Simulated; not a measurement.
**Simulated STM of Cu(100)-(2x1)-Ge surface alloy**

The cell holds 8 atoms: 7 Cu and 1 Ge. Cell: a = 5.105 Å, b = 2.553 Å, c = 22.715 Å, α = 90.0°, β = 90.0°, γ = 90.0°. Vacuum lies along c.

```xyz
8
Lattice="5.1053 0.0000 0.0000 0.0000 2.5527 0.0000 0.0000 0.0000 22.7150" Properties=species:S:1:pos:R:3
Cu    1.2763    1.2763    8.5000
Cu    3.8290    1.2763    8.5000
Cu    0.0000    0.0000   10.3050
Cu    2.5527    0.0000   10.3050
Cu    1.2867    1.2763   12.1420
Cu    3.8186    1.2763   12.1420
Cu    0.0000    0.0000   13.9249
Ge    2.5527    0.0000   14.1902
```

```yaml
method: plane-wave DFT, PBE, built-in PAW; Tersoff-Hamann images (and 1 further level or step)
program: unnamed code
settings_of_one_run: cutoff 420 eV, 12×24×1 k-mesh, Fermi-Dirac occupations, smearing width 0.05 eV, surface Cu(100)-(2x1)-Ge surface alloy, biases (-0.05, -0.4, -1.2, 0.05, 0.4, 1.2) V, heights (3, 5) Å, PAW set soft 2
cost: 4 runs, 4.3 min in all on 4 threads of AMD EPYC 7B13 (Zen 3), shared host (the runs of this entry)
notes: The program’s warnings: published levels not confirmed and xc potential rough in thin density. Windows of 0.1 eV or less hold few states of the mesh, so their images are sensitive to sampling. The in-plane cell was held at the value typed in, not relaxed. Spin-orbit coupling is left out.
work_function: 4.42 eV
filled_states_sample_bias_minus_0p05_v_setpoint_the_mean_density_at_3_a: corrugation 0.54 Å, highest over Cu
filled_states_sample_bias_minus_0p05_v_setpoint_the_mean_density_at_5_a: corrugation 0.12 Å, highest over Cu
filled_states_sample_bias_minus_0p4_v_setpoint_the_mean_density_at_3_a: corrugation 0.49 Å, highest over Ge
filled_states_sample_bias_minus_0p4_v_setpoint_the_mean_density_at_5_a: corrugation 0.28 Å, highest over Ge
filled_states_sample_bias_minus_1p2_v_setpoint_the_mean_density_at_3_a: corrugation 0.39 Å, highest over Ge
filled_states_sample_bias_minus_1p2_v_setpoint_the_mean_density_at_5_a: corrugation 0.19 Å, highest over Ge
empty_states_sample_bias_plus_0p05_v_setpoint_the_mean_density_at_3_a: corrugation 0.91 Å, highest over Ge
empty_states_sample_bias_plus_0p05_v_setpoint_the_mean_density_at_5_a: corrugation 0.52 Å, highest over Ge
empty_states_sample_bias_plus_0p4_v_setpoint_the_mean_density_at_3_a: corrugation 0.47 Å, highest over Ge
empty_states_sample_bias_plus_0p4_v_setpoint_the_mean_density_at_5_a: corrugation 0.22 Å, highest over Ge
empty_states_sample_bias_plus_1p2_v_setpoint_the_mean_density_at_3_a: corrugation 0.15 Å, highest over Ge
empty_states_sample_bias_plus_1p2_v_setpoint_the_mean_density_at_5_a: corrugation 0.041 Å, highest over Cu
```

The bright spots lie over Cu or, by bias and height, over Ge in the filled states and over Ge or, by bias and height, over Cu in the empty states, with corrugations from 0.041 to 0.91 Å. Between 3 and 5 Å the density falls as exp(−2κz) with κ from 1.04 to 1.24 Å⁻¹, so the current drops by a factor of 8.0 to 12 per ångström.

[Logs are printed without paths, hosts, clocks, repeated set-up lines and the standing remarks that a program may print on its own settings, such as how far it seeks lower states.]

[Hosts, paths, dates, database ids (printed as entryN), source tags and the programs' standing remarks are cut or masked in the printed files.]
